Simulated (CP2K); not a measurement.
**Near-edge X-ray absorption of pyrrole monohydrate by TDDFT**

Aim: the absorption lines of gas-phase pyrrole monohydrate (N K edge), atom by atom, and how they depend on functional, basis and the core-level correction.

Method: linear-response TDDFT with core-valence separation, all-electron GAPW, in CP2K 2026.2.

### Step 1. The starting structure

Bond lengths: C1–C2 1.416 Å, C2–C3 1.377 Å, C3–N4 1.372 Å, C1–C5 1.377 Å, N4–C5 1.372 Å, C1–H7 1.082 Å, C2–H8 1.082 Å, C3–H9 1.081 Å, N4–H10 1.020 Å, C5–H11 1.081 Å, O6–H12 0.972 Å, O6–H13 0.972 Å. Angles: C1–C2–C3 107.3°, C1–C2–H8 126.9°, C3–C2–H8 125.7°, C2–C1–C5 107.3°, C2–C1–H7 126.9°, C5–C1–H7 125.8°, C2–C3–N4 108.1°, C2–C3–H9 131.5°, N4–C3–H9 120.4°, C3–N4–C5 109.1°, C3–N4–H10 125.4°, C5–N4–H10 125.4°, C1–C5–N4 108.1°, C1–C5–H11 131.5°.

### Step 2. Relaxing the start structure

The start structure is a rough guess, built from the bonding pattern.

Contents of run.inp:

```
&GLOBAL
  PROJECT mol
  RUN_TYPE GEO_OPT
  PRINT_LEVEL LOW
  PREFERRED_DIAG_LIBRARY SCALAPACK
&END GLOBAL
&MOTION
  &GEO_OPT
    OPTIMIZER BFGS
    MAX_ITER 160
    MAX_FORCE 1.0E-3
    RMS_FORCE 6.0E-4
    MAX_DR 2.0E-2
    RMS_DR 1.0E-2
  &END GEO_OPT
&END MOTION
&FORCE_EVAL
  &DFT
    BASIS_SET_FILE_NAME BASIS_MOLOPT_UZH
    POTENTIAL_FILE_NAME POTENTIAL_UZH
    CHARGE 0
    &MGRID
      CUTOFF 320
      REL_CUTOFF 40
    &END MGRID
    &SCF
      EPS_SCF 1.0E-6
      MAX_SCF 60
    &END SCF
    &XC
      &XC_FUNCTIONAL PBE
      &END XC_FUNCTIONAL
    &END XC
  &END DFT
  &SUBSYS
    &CELL
      ABC 13 13 13
      PERIODIC XYZ
    &END CELL
    &TOPOLOGY
      &CENTER_COORDINATES
      &END CENTER_COORDINATES
    &END TOPOLOGY
    &COORD
      C     0.038200    2.095900    0.194200
      C     1.143300    1.534400    0.877700
      C     1.071900    0.168300    0.720400
      N    -0.037900   -0.116400   -0.034400
      C    -0.673600    1.055200   -0.359100
      O    -0.890300   -2.735100   -0.807600
      H    -0.211400    3.145600    0.114200
      H     1.908500    2.068500    1.425300
      H     1.710300   -0.628100    1.077200
      H    -0.341800   -1.050100   -0.310100
      H    -1.575700    1.041500   -0.955100
      H    -1.488400   -3.340900   -0.338100
      H    -0.653200   -3.238800   -1.604700
    &END COORD
    &KIND C
      BASIS_SET TZV2P-MOLOPT-PBE-GTH-q4
      POTENTIAL GTH-PBE-q4
    &END KIND
    &KIND N
      BASIS_SET TZV2P-MOLOPT-PBE-GTH-q5
      POTENTIAL GTH-PBE-q5
    &END KIND
    &KIND O
      BASIS_SET TZV2P-MOLOPT-PBE-GTH-q6
      POTENTIAL GTH-PBE-q6
    &END KIND
    &KIND H
      BASIS_SET TZV2P-MOLOPT-PBE-GTH-q1
      POTENTIAL GTH-PBE-q1
    &END KIND
  &END SUBSYS
&END FORCE_EVAL
```

Command:

```console
$ OMP_NUM_THREADS=2 cp2k.psmp -i run.inp -o run.out
```

Numbers of over 12 decimals in the logs are rounded to 6 here.

What it wrote:

```text
 [... set-up and first SCF ...]
    15 DIIS/Diag.  0.52E-06    1.3     0.00000036       -52.8829711596 -6.92E-12
  *** SCF run converged in    15 steps ***
  Electronic density on regular grids:        -33.9999999810        0.0000000190
  Core density on regular grids:               33.9999999979       -0.0000000021
  Total charge density on r-space grids:        0.0000000169
  Total charge density g-space grids:           0.0000000169
  Overlap energy of the core charge distribution:               2.60931e-06
[...]
Total charge density on r-space grids:        0.0000000589
  Total charge density g-space grids:           0.0000000589
  Overlap energy of the core charge distribution:               2.32734e-06
  Self energy of the core charge distribution:               -129.560168
  Core Hamiltonian energy:                                     39.453984
  Hartree energy:                                              52.737926
  Exchange-correlation energy:                                -15.515767
  Total energy:                                               -52.884022
 ENERGY| Total FORCE_EVAL ( QS ) energy [hartree]            -52.884022
```

Wall time 2.4 min (2 threads of Arm Neoverse V2, shared host); peak memory 1.2 GiB.

The optimisation converged. Bond lengths (Å): C1–C2 1.425, C1–C5 1.386, C2–C3 1.386, C3–N4 1.375, N4–C5 1.376, C–H 1.084, N–H 1.020, O–H 0.971.

### Step 3. N K edge, PBEh(45%), aug-cc-pVDZ

These atoms are excited: N4 (bonded to 2 C and H, gives 1 H bond).

Contents of run.inp:

```
&GLOBAL
  PROJECT mol
  RUN_TYPE ENERGY
  PRINT_LEVEL LOW
  PREFERRED_DIAG_LIBRARY SCALAPACK
&END GLOBAL
&FORCE_EVAL
  &DFT
    BASIS_SET_FILE_NAME EMSL_BASIS_SETS
    POTENTIAL_FILE_NAME POTENTIAL
    AUTO_BASIS RI_XAS MEDIUM
    CHARGE 0
    &MGRID
      CUTOFF 300
      REL_CUTOFF 50
      NGRIDS 5
    &END MGRID
    &QS
      METHOD GAPW
    &END QS
    &POISSON
      PERIODIC NONE
      PSOLVER WAVELET
    &END POISSON
    &SCF
      SCF_GUESS ATOMIC
      EPS_SCF 1.0E-07
      MAX_SCF 60
    &END SCF
    &XC
      &XC_FUNCTIONAL
        &HYB_GGA_XC_PBEH
          _BETA 0.45
        &END HYB_GGA_XC_PBEH
      &END XC_FUNCTIONAL
      &HF
        FRACTION 0.45
        &MEMORY
          MAX_MEMORY 4800
        &END MEMORY
      &END HF
    &END XC
    &XAS_TDP
      &DONOR_STATES
        DEFINE_EXCITED BY_INDEX
        ATOM_LIST 4
        STATE_TYPES 1s
        N_SEARCH 6
        LOCALIZE
      &END DONOR_STATES
      TAMM_DANCOFF T
      N_EXCITED 24
      GRID N 150 200
      &KERNEL
        RI_REGION 3
        &XC_FUNCTIONAL
          &HYB_GGA_XC_PBEH
            _BETA 0.45
          &END HYB_GGA_XC_PBEH
        &END XC_FUNCTIONAL
        &EXACT_EXCHANGE
          FRACTION 0.45
        &END EXACT_EXCHANGE
      &END KERNEL
    &END XAS_TDP
    &LOCALIZE
    &END LOCALIZE
  &END DFT
  &SUBSYS
    &CELL
      ABC 15 15 15
      PERIODIC NONE
    &END CELL
    &TOPOLOGY
      &CENTER_COORDINATES
      &END CENTER_COORDINATES
    &END TOPOLOGY
    &COORD
      C     0.043257    2.104915    0.187862
      C     1.154693    1.543993    0.881873
      C     1.082537    0.167515    0.732501
      N    -0.031872   -0.116271   -0.021882
      C    -0.672305    1.053070   -0.362885
      O    -0.937957   -2.750943   -0.834266
      H    -0.208391    3.156752    0.101800
      H     1.921938    2.082298    1.428296
      H     1.727304   -0.624501    1.095643
      H    -0.335706   -1.051187   -0.295782
      H    -1.576938    1.039929   -0.959874
      H    -1.507536   -3.357067   -0.333672
      H    -0.659022   -3.248502   -1.619613
    &END COORD
    &KIND C
      BASIS_SET aug-cc-pVDZ
      POTENTIAL ALL
    &END KIND
    &KIND N
      BASIS_SET aug-cc-pVDZ
      POTENTIAL ALL
    &END KIND
    &KIND O
      BASIS_SET aug-cc-pVDZ
      POTENTIAL ALL
    &END KIND
    &KIND H
      BASIS_SET aug-cc-pVDZ
      POTENTIAL ALL
    &END KIND
  &END SUBSYS
&END FORCE_EVAL
```

What it wrote:

```text
[banner, memory and clock lines left out]
 [... set-up lines ...]
 [... banner ...]
 TOTAL NUMBERS AND MAXIMUM NUMBERS
  Total number of            - Atomic kinds:                                   4
                             - Atoms:                                         13
                             - Shell sets:                                    83
                             - Shells:                                        89
                             - Primitive Cartesian functions:                151
                             - Cartesian basis functions:                    213
                             - Spherical basis functions:                    201
  Maximum angular momentum of the orbital basis functions:                     2
 SCF PARAMETERS         Density guess:                                    ATOMIC
                        max_scf:                                              60
                        max_scf_history:                                       0
                        max_diis:                                              4
                        eps_scf:                                        1.00E-07
                        eps_scf_history:                                0.00E+00
                        eps_diis:                                       1.00E-01
                        eps_eigval:                                     1.00E-05
                        level_shift [a.u.]:                             0.000000
                        Mixing method:                           DIRECT_P_MIXING
                        No outer SCF
 Extrapolation method: initial_guess
 Number of electrons:                                                         46
 Number of occupied orbitals:                                                 23
 Number of molecular orbitals:                                                23
 Number of orbital functions:                                                201
 Number of independent orbital functions:                                    201
 SCF WAVEFUNCTION OPTIMIZATION
  Step     Update method      Time    Convergence         Total energy    Change
     1 P_Mix/Diag. 0.40E+00   16.8     1.01018783      -287.9579672778 -2.88E+02
     2 P_Mix/Diag. 0.40E+00    4.1     0.55591755      -287.0900389934  8.68E-01
     3 P_Mix/Diag. 0.40E+00    4.0     0.32996538      -286.7047986728  3.85E-01
     4 P_Mix/Diag. 0.40E+00    4.1     0.19853665      -286.5267568993  1.78E-01
     5 P_Mix/Diag. 0.40E+00    4.1     0.11909200      -286.4396877171  8.71E-02
     6 P_Mix/Diag. 0.40E+00    4.1     0.07084048      -286.3947722307  4.49E-02
     7 DIIS/Diag.  0.27E-02    4.1     0.06122912      -286.3705457712  2.42E-02
     8 DIIS/Diag.  0.17E-03    4.0     0.00075474      -286.3382787433  3.23E-02
     9 DIIS/Diag.  0.79E-04    4.1     0.00009105      -286.3382789723 -2.29E-07
    10 DIIS/Diag.  0.93E-04    4.0     0.00006099      -286.3382789805 -8.15E-09
    11 DIIS/Diag.  0.15E-04    4.0     0.00001971      -286.3382789851 -4.68E-09
    12 DIIS/Diag.  0.33E-05    4.0     0.00000560      -286.3382789853 -1.97E-10
    13 DIIS/Diag.  0.29E-05    4.0     0.00000189      -286.3382789854 -2.61E-11
    14 DIIS/Diag.  0.12E-05    4.0     0.00000043      -286.3382789854 -8.41E-12
    15 DIIS/Diag.  0.37E-06    4.0     0.00000014      -286.3382789854 -1.14E-12
    16 DIIS/Diag.  0.13E-06    4.1     0.00000005      -286.3382789854 -5.68E-14
  *** SCF run converged in    16 steps ***
  Electronic density on regular grids:        -34.7824700127       11.2175299873
  Core density on regular grids:               46.0000000000       -0.0000000000
  Hard and soft densities (Lebedev):         -234.6057153062     -223.3881846940
  Total Rho_soft + Rho1_hard - Rho1_soft      -46.0000006250
  Total charge density (r-space):              -0.0000006250
  Total Rho_soft + Rho0_soft (g-space):        -0.0000007027
  Overlap energy of the core charge distribution:               8.22593e-06
  Self energy of the core charge distribution:               -247.034001
  Core Hamiltonian energy:                                    -39.725094
  Hartree energy:                                              88.929593
  Exchange-correlation energy:                                 -9.450981
  Hartree-Fock Exchange energy:                               -17.108129
  GAPW| Exc from hard and soft atomic rho1:                   -12.926351
  GAPW| local Eh = 1 center integrals:                        -49.023323
  Total energy:                                              -286.338279
  !===========================================================================!
  !                              XAS TDP                                      !
  !    Starting TDDFPT driven X-rays absorption spectroscopy calculations     !
  !===========================================================================!
  # Create and initialize the XAS_TDP environment
 LOCALIZE| The spread relative to a set of orbitals is computed
 LOCALIZE| Orbitals to be localized: Those with index between          1 and        6
 LOCALIZE| Spread defined by the Berry phase operator
 LOCALIZE| Optimal unitary transformation generated by Jacobi algorithm
  XAS_TDP| Reference calculation: Restricted Closed-Shell Kohn-Sham
  XAS_TDP| Tamm-Dancoff Approximation (TDA): On
  XAS_TDP| Transition Dipole Representation: VELOCITY
  XAS_TDP| EPS_PGF_XAS: 1.0E-05 (= EPS_PGF_ORB)
  XAS_TDP| EPS_FILTER: 1.0E-10
  XAS_TDP| Radial Grid(s) Info: Kind,  na,  nr
                                   N, 150, 200
  XAS_TDP| RI Region's Radius:  3.00 Ang
  XAS_TDP| XC Kernel Functional(s) used for the kernel:
 [... set-up lines ...]
  XAS_TDP| Exact Exchange Kernel: Yes
  EXACT_EXCHANGE| Scale: 0.450
  EXACT_EXCHANGE| Potential : Coulomb
  EXACT_EXCHANGE| EPS_SCREENING: 1.0E-08
  XAS_TDP| Overlap matrix occupation:  1.00
  # Localizing core orbitals for better identification
    Spread Functional     sum_in -w_i ln(|z_in|^2)    sum_in w_i(1-|z_in|^2)
                          sum_in w_i(1-|z_in|^2)/n
    Initial Spread (Berry) :                 4.5944307583        4.5138739235
                                             0.7523123206
    Localization by iterative Jacobi rotation
    Localization  for spin   1 converged in      3 iterations
    Spread Functional     sum_in -w_i ln(|z_in|^2)    sum_in w_i(1-|z_in|^2)
                          sum_in w_i(1-|z_in|^2)/n
    Total Spread (Berry) :                   0.5182080393        0.5178261249
                                             0.0863043541
  # Diagonalize localized MOs wrt the KS matrix in the subspace of each excited
    atom for better donor state identification.
  # Assign the relevant subset of the    6  lowest energy MOs to excited atoms
                    Associated    Associated        Distance to   MO spread (Ang^2)
  Spin  MO index    atom index     atom kind    MO center (Ang)   -w_i ln(|z_ij|^2)
     1         2             4             N          1.725E-05           1.986E-02
  # Integrating the xc kernel on the atomic grids ...
      Excited atom, natoms in RI_REGION:
                 4                    9
  # Computing the RI 3-center Coulomb integrals ...
  # Computing the RI 3-center Exchange integrals for batch    1(/   1) of 1 atoms of kind: N
  # Start of calculations for donor state of type 1s for atom   4 of kind N
    The following localized MO(s) have been associated with the donor state(s)
    based on the overlap with the components of a minimal STO basis:
                                             Spin   MO index     overlap(sum)
                                                1          2          0.99188
    The next best overlap for spin 1 is 0.00000 for MO with index    1
    Mulliken population analysis retricted to the associated MO(s) yields:
                                                  Spin  MO index     charge
                                                     1         2      0.992
    Calculations done:
    First singlet XAS excitation energy (eV):                397.939379
  !===========================================================================!
  !     End of TDDFPT driven X-rays absorption spectroscopy calculations      !
  !===========================================================================!
 ENERGY| Total FORCE_EVAL ( QS ) energy [hartree]           -286.338279
```

Run time: 85 s. Hardware: 2 threads; peak memory 2.5 GiB.

201 basis functions. The leading line of an atom is its first one with 35 % of the strongest within 2.5 eV of its lowest line over the strength cut. The first lines with a strength over 0.0015, states within 0.01 eV together:

```
                                    atom  energy (eV)  states  strength, one atom
N4 (bonded to 2 C and H, gives 1 H bond)       397.94       1              0.0359
                                               398.92       1              0.0035
                                               401.45       1              0.0057
                                               402.22       1              0.0047
                                               402.46       1              0.0055
                                               402.60       2              0.0078
                                               402.64       1              0.0038
```

On this uncorrected scale the thresholds (GW2X ionisation energy less its shift, from the run below) lie at N4 401.0 eV; lines above them are discretised continuum.

Broadened with Gaussians of full width 0.5 eV, alike atoms added (oscillator strength per eV; rows of zeros left out):

```
E (eV)    sum
397.50  0.008
397.75  0.045
398.00  0.064
398.25  0.023
398.50  0.003
398.75  0.005
399.00  0.006
399.25  0.002
400.25  0.001
400.50  0.001
400.75  0.002
401.00  0.003
401.25  0.008
401.50  0.011
401.75  0.005
402.00  0.007
402.25  0.020
402.50  0.032
402.75  0.023
403.00  0.012
403.25  0.025
403.50  0.037
403.75  0.027
```

### Step 4. GW2X correction, N K edge

Changed: GW2X switched on. The orbitals of the earlier run with this functional and basis are copied in, so most of the SCF is skipped.

Edit run.inp of step 3 so:

```diff
@@ -25,3 +25,3 @@
     &SCF
-      SCF_GUESS ATOMIC
+      SCF_GUESS RESTART
       EPS_SCF 1.0E-07
@@ -64,2 +64,4 @@
       &END KERNEL
+      &GW2X
+      &END GW2X
     &END XAS_TDP
```

What it wrote:

```text
 [... SCF ...]
 Total energy:                                              -286.338279
 [...]
  # Start of calculations for donor state of type 1s for atom   4 of kind N
    The following localized MO(s) have been associated with the donor state(s)
    based on the overlap with the components of a minimal STO basis:
                                             Spin   MO index     overlap(sum)
                                                1          2          0.99188
    The next best overlap for spin 1 is 0.00000 for MO with index    1
    Mulliken population analysis retricted to the associated MO(s) yields:
                                                  Spin  MO index     charge
                                                     1         2      0.992
    - GW2X correction for donor MO with spin  1 and MO index    2:
                             iteration                convergence (eV)
                                     1                       14.320212
                                     2                        3.602756
                                     3                        0.079642
                                     4                        0.000033
      Final GW2X shift for this donor MO (eV):   4.764861
    Calculations done:
    First singlet XAS excitation energy (eV):                402.704240
    Ionization potentials for XPS (GW2X):                    405.799202
  !===========================================================================!
  !     End of TDDFPT driven X-rays absorption spectroscopy calculations      !
  !===========================================================================!
 ENERGY| Total FORCE_EVAL ( QS ) energy [hartree]           -284.870882
```

Run time: 27 s. Hardware: 2 threads; peak memory 2.6 GiB.

The closing ENERGY line (-284.871 Ha) differs from the SCF total energy (-286.338 Ha); it is printed after the GW2X step and isn't used here.

Against PBEh(45%) in aug-cc-pVDZ, the leading line moves by +4.76 eV, to 402.70 eV.

```
atom  GW2X shift (eV)  core ionisation energy (eV)  leading line (eV)  term value (eV)
  N4             4.76                       405.80             402.70             3.10
```

(Part 1 of 2 ends here.)

[Banner, clock and machine lines of the logs are left out without a mark of their own.]

[Logs are printed without paths, hosts, clocks, repeated set-up lines and the standing remarks that a program may print on its own settings, such as how far it seeks lower states.]

[Hosts, paths, dates, database ids (printed as entryN), source tags and the programs' standing remarks are cut or masked in the printed files.]
